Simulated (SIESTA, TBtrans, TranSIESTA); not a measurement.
## Transport through 11 atomic layers of GaP(001), P-terminated, between Al(100) leads (relaxed at zero bias, lead layers held)

Which level of theory is enough for the transmission of 11 atomic layers of GaP(001), P-terminated, between Al(100) leads (relaxed at zero bias, lead layers held)? The current runs along the third cell vector; the first and last atoms are layers of the leads.

Program: SIESTA 5.4.2, TranSIESTA 5.4.2 and TBtrans 5.4.2. Level of theory: PBE, numerical atomic orbitals (DZP), PseudoDojo norm-conserving files converted to PSML; other levels are named step by step, in the first sound run; inputs show where later runs differ. Results are calculated unless marked as measured.

## 1. The structure

The cell holds 37 atoms: 26 Al, 6 P and 5 Ga. Cell: a = 4.040 Å, b = 4.040 Å, c = 39.998 Å, α = 90.0°, β = 90.0°, γ = 90.0°. Regions: left electrode layer, 8 atoms (8 Al); scattering region, 21 atoms (10 Al, 6 P and 5 Ga); right electrode layer, 8 atoms (8 Al). The structure's axis is c.

## 2. Relaxation with the leads held

Contact distances set the coupling to the leads, so they are relaxed before any transport step; the lead layers are held so that they stay copies of the electrode cell.

RELAX.fdf

```
SystemLabel RELAX
NumberOfAtoms 37
NumberOfSpecies 3
%block ChemicalSpeciesLabel
  1 13 Al
  2 15 P
  3 31 Ga
%endblock ChemicalSpeciesLabel
LatticeConstant 1.0 Ang
%block LatticeVectors
  4.040000 0.000000 0.000000
  0.000000 4.040000 0.000000
  0.000000 0.000000 39.997954
%endblock LatticeVectors
AtomicCoordinatesFormat Ang
%block AtomicCoordinatesAndAtomicSpecies
  0.000000 0.000000 1.010000 1
  2.020000 2.020000 1.010000 1
  2.020000 0.000000 3.030000 1
  0.000000 2.020000 3.030000 1
  0.000000 0.000000 5.050000 1
  2.020000 2.020000 5.050000 1
  2.020000 0.000000 7.070000 1
  0.000000 2.020000 7.070000 1
  0.000000 0.000000 9.090000 1
  2.020000 2.020000 9.090000 1
  2.020000 0.000000 11.110000 1
  0.000000 2.020000 11.110000 1
  0.000000 0.000000 12.330328 2
  2.020000 0.000000 13.662058 3
  2.020000 2.020000 14.993788 2
  0.000000 2.020000 16.325517 3
  0.000000 0.000000 17.657247 2
  2.020000 0.000000 18.988977 3
  2.020000 2.020000 20.320707 2
  0.000000 2.020000 21.652437 3
  0.000000 0.000000 22.984167 2
  2.020000 0.000000 24.315897 3
  2.020000 2.020000 25.647627 2
  2.020000 0.000000 26.867954 1
  0.000000 2.020000 26.867954 1
  0.000000 0.000000 28.887954 1
  2.020000 2.020000 28.887954 1
  2.020000 0.000000 30.907954 1
  0.000000 2.020000 30.907954 1
  0.000000 0.000000 32.927954 1
  2.020000 2.020000 32.927954 1
  2.020000 0.000000 34.947954 1
  0.000000 2.020000 34.947954 1
  0.000000 0.000000 36.967954 1
  2.020000 2.020000 36.967954 1
  2.020000 0.000000 38.987954 1
  0.000000 2.020000 38.987954 1
%endblock AtomicCoordinatesAndAtomicSpecies
XC.Functional GGA
XC.Authors PBE
PAO.BasisSize DZP
PAO.EnergyShift 0.01 Ry
PAO.SplitNorm 0.15
Mesh.Cutoff 250 Ry
ElectronicTemperature 800 K
Spin non-polarized
MaxSCFIterations 70
SCF.MustConverge true
SCF.DM.Tolerance 0.001
SCF.H.Tolerance 0.01 eV
SCF.Mixer.Method Pulay
SCF.Mixer.Weight 0.05
SCF.Mixer.History 10
WriteMullikenPop 1
%block kgrid.MonkhorstPack
  4 0 0 0.0
  0 4 0 0.0
  0 0 1 0.0
%endblock kgrid.MonkhorstPack
Diag.ParallelOverK true
MD.TypeOfRun Broyden
MD.Steps 16
MD.MaxForceTol 0.08 eV/Ang
MD.MaxDispl 0.15 Ang
Geometry.Must.Converge false
WriteForces true
WriteMDXmol true
%block Geometry.Constraints
  atom [1 -- 8]
  atom [30 -- 37]
%endblock Geometry.Constraints
```

Run with:

```bash
$ OMP_NUM_THREADS=1 mpirun -n 4 siesta RELAX.fdf > relax.out
```

Log:

```text
[set-up: chosen lines alone; mixer, timer, moment and ruler lines and repeats of a warning are left out throughout]
                           *  WELCOME TO SIESTA  *
reinit: Reading from file RELAX.fdf
reinit: System Label: RELAX
Semicore shell(s) with 10 electrons included in the valence for Ga
%block PAO.Basis                 # Define Basis set
# WARNING: This information might be incomplete!
Al                    2                    # Species label, number of l-shells
 n=3   0   2                         # n, l, Nzeta
   6.130      4.449
   1.000      1.000
 n=3   1   2 P   1                   # n, l, Nzeta, Polarization, NzetaPol
   7.969      5.883
   1.000      1.000
P                     2                    # Species label, number of l-shells
 n=3   0   2                         # n, l, Nzeta
   4.859      3.414
   1.000      1.000
 n=3   1   2 P   1                   # n, l, Nzeta, Polarization, NzetaPol
   6.081      4.321
   1.000      1.000
Ga                    4                    # Species label, number of l-shells
 n=4   0   2                         # n, l, Nzeta
   5.761      4.135
   1.000      1.000
 n=4   1   2                         # n, l, Nzeta
   7.969      5.866
   1.000      1.000
 n=3   2   1                         # n, l, Nzeta
   3.094
   1.000
 n=4   2   1                         # n, l, Nzeta
   7.969
   1.000
%endblock PAO.Basis
siesta: System type = bulk
initatomlists: Number of atoms, orbitals, and projectors:     37   506   666
redata: Spin configuration                          = none
redata: Mesh Cutoff                                 =   250.0000 Ry
redata: Max. number of SCF Iter                     =       70
Total number of electrons:   173.000000
siesta: k-grid: Number of k-points = 11
  [ 1 -- 8 ]
  [ 30 -- 37 ]
                        Begin Broyden opt. move =      0
Attempting to read DM from file... Failed...
InitMesh: MESH = 40 x 40 x 384 = 614400
InitMesh: Mesh cutoff (required, used) =   250.000   254.735 Ry
[...]
iscf     Eharris(eV)        E_KS(eV)     FreeEng(eV)     dDmax    Ef(eV) dHmax(eV)
   scf:    1   -12954.675541   -13124.623707   -13124.813537  1.658146 -4.557909 41.738078
   scf:    2    -9851.917211   -12185.452832   -12185.692923  0.329986 -4.079183223.421832
   scf:    3   -12943.619705   -13155.925738   -13156.117163  0.323005 -4.394795 23.538251
   scf:    4   -13170.577359   -13165.507865   -13165.705145  0.014672 -4.327862 11.160241
   scf:    5   -13167.591513   -13167.294601   -13167.496488  0.019177 -4.268686  2.980269
   scf:    6   -13167.686336   -13167.518034   -13167.719842  0.012310 -4.269469  3.468868
   scf:    7   -13167.637637   -13167.601622   -13167.803754  0.006030 -4.266152  3.180364
   scf:    8   -13166.323997   -13167.351674   -13167.554478  0.039701 -4.246285  5.195895
   scf:    9   -13159.680774   -13166.012694   -13166.214020  0.039748 -4.342089  9.292209
   scf:   10   -13168.273899   -13168.073198   -13168.277024  0.017640 -4.292620  0.798905
   scf:   11   -13167.638884   -13167.950299   -13168.153995  0.009696 -4.283533  2.357718
   scf:   12   -13168.135430   -13168.067284   -13168.270963  0.004817 -4.291523  1.055190
[... 127 or more further cycles, with the geometry moves between them ...]
   scf:    3   -18095.394728   -13164.578324   -13164.760323 31.354063 -4.375657 15.593878
   scf:    4   -13160.462969   -13166.011884   -13166.193743  0.016885 -4.360628 13.587212
   scf:    5   -13170.264930   -13169.620861   -13169.802981  0.013325 -4.352634  2.195310
   scf:    6   -13169.745738   -13169.709218   -13169.891212  0.003626 -4.351120  1.162965
   scf:    7   -13169.728589   -13169.745983   -13169.928032  0.001986 -4.349589  0.397724
   scf:    8   -13169.749193   -13169.748401   -13169.930545  0.001161 -4.350841  0.147822
   scf:    9   -13169.742320   -13169.746738   -13169.928960  0.000598 -4.351301  0.257663
   scf:   10   -13169.749386   -13169.748422   -13169.930683  0.000261 -4.350989  0.109222
   scf:   11   -13169.748755   -13169.748763   -13169.931131  0.000736 -4.350762  0.043893
   scf:   12   -13169.748735   -13169.748766   -13169.931164  0.000398 -4.350825  0.033029
   scf:   13   -13169.748769   -13169.748778   -13169.931187  0.000277 -4.350850  0.012081
   scf:   14   -13169.748780   -13169.748780   -13169.931191  0.000148 -4.350847  0.006560
SCF Convergence by DM+H criterion
max |DM_out - DM_in|         :     0.0001484898
max |H_out - H_in|      (eV) :     0.0065598601
SCF cycle converged after 14 iterations
[...]
siesta: E_KS(eV) =           -13169.7488
[...]
Max    0.071709    constrained
[...]
outcoor: Relaxed atomic coordinates (Ang):
[...]
siesta: Final energy (eV):
siesta:  Band Struct. =   -2137.068134
siesta:       Kinetic =    9553.966484
siesta:       Hartree =   26828.128728
siesta:         Edftu =       0.000000
siesta:       Eso     =       0.000000
siesta:    Ext. field =       0.000000
siesta:         Exch. =   -3655.473199
siesta:         Corr. =    -298.419942
siesta:     Bulk bias =       0.000000
siesta:   Exch.-corr. =   -3953.893141
siesta:  Ion-electron =  -62375.843924
siesta:       Ion-ion =   16777.893073
siesta:       Ekinion =       0.000000
siesta: D3 dispersion =       0.000000
siesta:         Total =  -13169.748780
siesta:         Fermi =      -4.350847
[...]
WARNING: BASIS_ENTHALPY and BASIS_HARRIS_ENTHALPY files are deprecated. They will be removed in future releases.
[...]
Job completed
Job completed
```

It took 14 min on 4 MPI ranks of Arm Neoverse V2, shared host; peak memory 1.8 GiB.

Step by step:

| step | energy less that of the first step (eV) |
| --- | --- |
| 1 | 0.0000 |
| 2 | -0.6645 |
| 3 | -1.4296 |
| 4 | -1.4724 |
| 5 | -1.5865 |
| 6 | -1.6065 |
| 7 | -1.6385 |
| 8 | -1.6493 |

The atoms that moved most (Å):

| atom | dx | dy | dz | length |
| --- | --- | --- | --- | --- |
| Al24 | 0.000 | 0.000 | 0.303 | 0.303 |
| Al11 | 0.000 | 0.000 | -0.298 | 0.298 |
| Al27 | 0.000 | 0.000 | 0.195 | 0.195 |
| Ga14 | 0.000 | 0.000 | 0.195 | 0.195 |
| Ga22 | 0.000 | 0.000 | -0.193 | 0.193 |
| Al9 | 0.000 | 0.000 | -0.176 | 0.176 |
| P13 | 0.000 | 0.000 | 0.145 | 0.145 |
| P23 | 0.000 | 0.000 | -0.141 | 0.141 |

The relaxed structure:

```xyz
37
Lattice="4.0400 0.0000 0.0000 0.0000 4.0400 0.0000 0.0000 0.0000 39.9980" Properties=species:S:1:pos:R:3 pbc="T T T"
Al    0.0000    0.0000    1.0100
Al    2.0200    2.0200    1.0100
Al    2.0200    0.0000    3.0300
Al    0.0000    2.0200    3.0300
Al    0.0000    0.0000    5.0500
Al    2.0200    2.0200    5.0500
Al    2.0200    0.0000    7.0700
Al    0.0000    2.0200    7.0700
Al    0.0000    0.0000    8.9143
Al    2.0200    2.0200    9.0386
Al    2.0200    0.0000   10.8120
Al    0.0000    2.0200   10.9782
P     0.0000    0.0000   12.4757
Ga    2.0200    0.0000   13.8566
P     2.0200    2.0200   15.1290
Ga    0.0000    2.0200   16.4202
P     0.0000    0.0000   17.7056
Ga    2.0200    0.0000   18.9887
P     2.0200    2.0200   20.2724
Ga    0.0000    2.0200   21.5576
P     0.0000    0.0000   22.8496
Ga    2.0200    0.0000   24.1229
P     2.0200    2.0200   25.5070
Al    2.0200    0.0000   27.1714
Al    0.0000    2.0200   27.0042
Al    0.0000    0.0000   28.9518
Al    2.0200    2.0200   29.0826
Al    2.0200    0.0000   30.9561
Al    0.0000    2.0200   30.9725
Al    0.0000    0.0000   32.9280
Al    2.0200    2.0200   32.9280
Al    2.0200    0.0000   34.9480
Al    0.0000    2.0200   34.9480
Al    0.0000    0.0000   36.9680
Al    2.0200    2.0200   36.9680
Al    2.0200    0.0000   38.9880
Al    0.0000    2.0200   38.9880
```

This step gave:

```
free energy                            : -13169.9312 eV
Fermi energy                           : -4.351 eV
orbitals                               : 506
largest force component on a free atom : 0.07171 eV/Å
geometry steps                         : 9
```

The path lists 8 of the run's 9 geometries; the energy of the last one is missing from the table. From the first geometry to the last the energy changes by -1.65 eV.

## 3. Bulk run of the lead

This step: PBE, numerical atomic orbitals (DZP), PseudoDojo norm-conserving files converted to PSML; periodic bulk run (SIESTA 5.4.2).

System of this step: principal layer of the lead. Symmetry: Fm-3m, No. 225, cubic system. Conventional cell: a = 4.040 Å, b = 4.040 Å, c = 4.040 Å, α = 90.00°, β = 90.00°, γ = 90.00°. Nearest to Al lie 12 Al at 2.86 Å.

The half-infinite leads enter through self-energies, which come from the Hamiltonian of one bulk principal layer. This run also gives the lead's Fermi level, to which the junction is matched.

ELEC.fdf

```
SystemLabel ELEC
NumberOfAtoms 8
NumberOfSpecies 3
%block ChemicalSpeciesLabel
  1 13 Al
  2 15 P
  3 31 Ga
%endblock ChemicalSpeciesLabel
LatticeConstant 1.0 Ang
%block LatticeVectors
  4.040000 0.000000 0.000000
  0.000000 4.040000 0.000000
  0.000000 0.000000 8.080000
%endblock LatticeVectors
AtomicCoordinatesFormat Ang
%block AtomicCoordinatesAndAtomicSpecies
  0.000000 0.000000 1.010000 1
  2.020000 2.020000 1.010000 1
  2.020000 0.000000 3.030000 1
  0.000000 2.020000 3.030000 1
  0.000000 0.000000 5.050000 1
  2.020000 2.020000 5.050000 1
  2.020000 0.000000 7.070000 1
  0.000000 2.020000 7.070000 1
%endblock AtomicCoordinatesAndAtomicSpecies
XC.Functional GGA
XC.Authors PBE
PAO.BasisSize DZP
PAO.EnergyShift 0.01 Ry
PAO.SplitNorm 0.15
Mesh.Cutoff 250 Ry
ElectronicTemperature 300 K
Spin non-polarized
MaxSCFIterations 200
SCF.MustConverge true
SCF.DM.Tolerance 0.0001
SCF.H.Tolerance 0.001 eV
SCF.Mixer.Method Pulay
SCF.Mixer.Weight 0.05
SCF.Mixer.History 10
WriteMullikenPop 1
%block kgrid.MonkhorstPack
  6 0 0 0.0
  0 6 0 0.0
  0 0 12 0.0
%endblock kgrid.MonkhorstPack
Diag.ParallelOverK true
TS.HS.Save true
TS.DE.Save true
```

Run with:

```bash
$ OMP_NUM_THREADS=1 mpirun -n 4 siesta ELEC.fdf > dzp.lead.out
```

Log:

```text
[set-up: chosen lines alone; mixer, timer, moment and ruler lines and repeats of a warning are left out throughout]
                           *  WELCOME TO SIESTA  *
reinit: Reading from file ELEC.fdf
reinit: System Label: ELEC
Semicore shell(s) with 10 electrons included in the valence for Ga
%block PAO.Basis                 # Define Basis set
# WARNING: This information might be incomplete!
Al                    2                    # Species label, number of l-shells
 n=3   0   2                         # n, l, Nzeta
   6.130      4.449
   1.000      1.000
 n=3   1   2 P   1                   # n, l, Nzeta, Polarization, NzetaPol
   7.969      5.883
   1.000      1.000
P                     2                    # Species label, number of l-shells
 n=3   0   2                         # n, l, Nzeta
   4.859      3.414
   1.000      1.000
 n=3   1   2 P   1                   # n, l, Nzeta, Polarization, NzetaPol
   6.081      4.321
   1.000      1.000
Ga                    4                    # Species label, number of l-shells
 n=4   0   2                         # n, l, Nzeta
   5.761      4.135
   1.000      1.000
 n=4   1   2                         # n, l, Nzeta
   7.969      5.866
   1.000      1.000
 n=3   2   1                         # n, l, Nzeta
   3.094
   1.000
 n=4   2   1                         # n, l, Nzeta
   7.969
   1.000
%endblock PAO.Basis
siesta: System type = bulk
initatomlists: Number of atoms, orbitals, and projectors:      8   104   144
redata: Spin configuration                          = none
redata: Mesh Cutoff                                 =   250.0000 Ry
redata: Max. number of SCF Iter                     =      200
Total number of electrons:    24.000000
siesta: k-grid: Number of k-points = 240
Attempting to read DM from file... Failed...
InitMesh: MESH = 40 x 40 x 80 = 128000
InitMesh: Mesh cutoff (required, used) =   250.000   270.931 Ry
[...]
iscf     Eharris(eV)        E_KS(eV)     FreeEng(eV)     dDmax    Ef(eV) dHmax(eV)
   scf:    1     -481.147453     -503.927967     -503.934784  1.649032 -4.636095  0.067310
   scf:    2     -503.929776     -503.928872     -503.935675  0.001825 -4.638046  0.063763
   scf:    3     -503.944680     -503.936961     -503.943513  0.031350 -4.674438  0.000718
   scf:    4     -503.936961     -503.936961     -503.943513  0.000088 -4.674454  0.000393
SCF Convergence by DM+H criterion
max |DM_out - DM_in|         :     0.0000877021
max |H_out - H_in|      (eV) :     0.0003925627
SCF cycle converged after 4 iterations
[...]
siesta: E_KS(eV) =             -503.9370
[...]
Max    0.000000    constrained
[...]
siesta: Final energy (eV):
siesta:  Band Struct. =    -218.886643
siesta:       Kinetic =     184.733382
siesta:       Hartree =       0.758934
siesta:         Edftu =       0.000000
siesta:       Eso     =       0.000000
siesta:    Ext. field =       0.000000
siesta:         Exch. =    -201.165648
siesta:         Corr. =     -34.619771
siesta:     Bulk bias =       0.000000
siesta:   Exch.-corr. =    -235.785420
siesta:  Ion-electron =    -168.999287
siesta:       Ion-ion =    -284.644571
siesta:       Ekinion =       0.000000
siesta: D3 dispersion =       0.000000
siesta:         Total =    -503.936961
siesta:         Fermi =      -4.674454
[...]
WARNING: BASIS_ENTHALPY and BASIS_HARRIS_ENTHALPY files are deprecated. They will be removed in future releases.
[...]
Mulliken Atomic Populations:
Atom #   charge [q] valence [e]  Species
     1     0.000000    3.000000  Al
     2     0.000000    3.000000  Al
     3     0.000000    3.000000  Al
     4    -0.000000    3.000000  Al
     5     0.000000    3.000000  Al
     6    -0.000000    3.000000  Al
     7    -0.000000    3.000000  Al
     8    -0.000000    3.000000  Al
--------------------
 Total     0.000000
[...]
Job completed
Job completed
```

It took 14 s on 4 MPI ranks; peak memory 0.9 GiB.

Numbers from this step:

```yaml
free_energy: -503.9435 eV
fermi_energy: -4.674 eV
orbitals: 104
largest_coupling_past_the_next_principal_layer: 0 eV
```

SIESTA lists orbital radii in bohr. The longest on the lead's atoms, 7.97 bohr, is 4.22 Å, so two such orbitals overlap up to 8.43 Å; the nearest atoms of layers two apart are 10.30 Å apart. The projectors of the pseudopotentials let the Hamiltonian reach a little farther than the overlap.

The open system couples each principal layer to its neighbours alone. The stored Hamiltonian has no element past the next layer.

(Continued in part 2 of 4.)

[Logs are printed without paths, hosts, clocks, repeated set-up lines and the standing remarks that a program may print on its own settings, such as how far it seeks lower states.]

[Hosts, paths, dates, database ids (printed as entryN), source tags and the programs' standing remarks are cut or masked in the printed files.]

[The hand estimate by Mott's formula is printed only where it lies within 25 % of the full integral.]
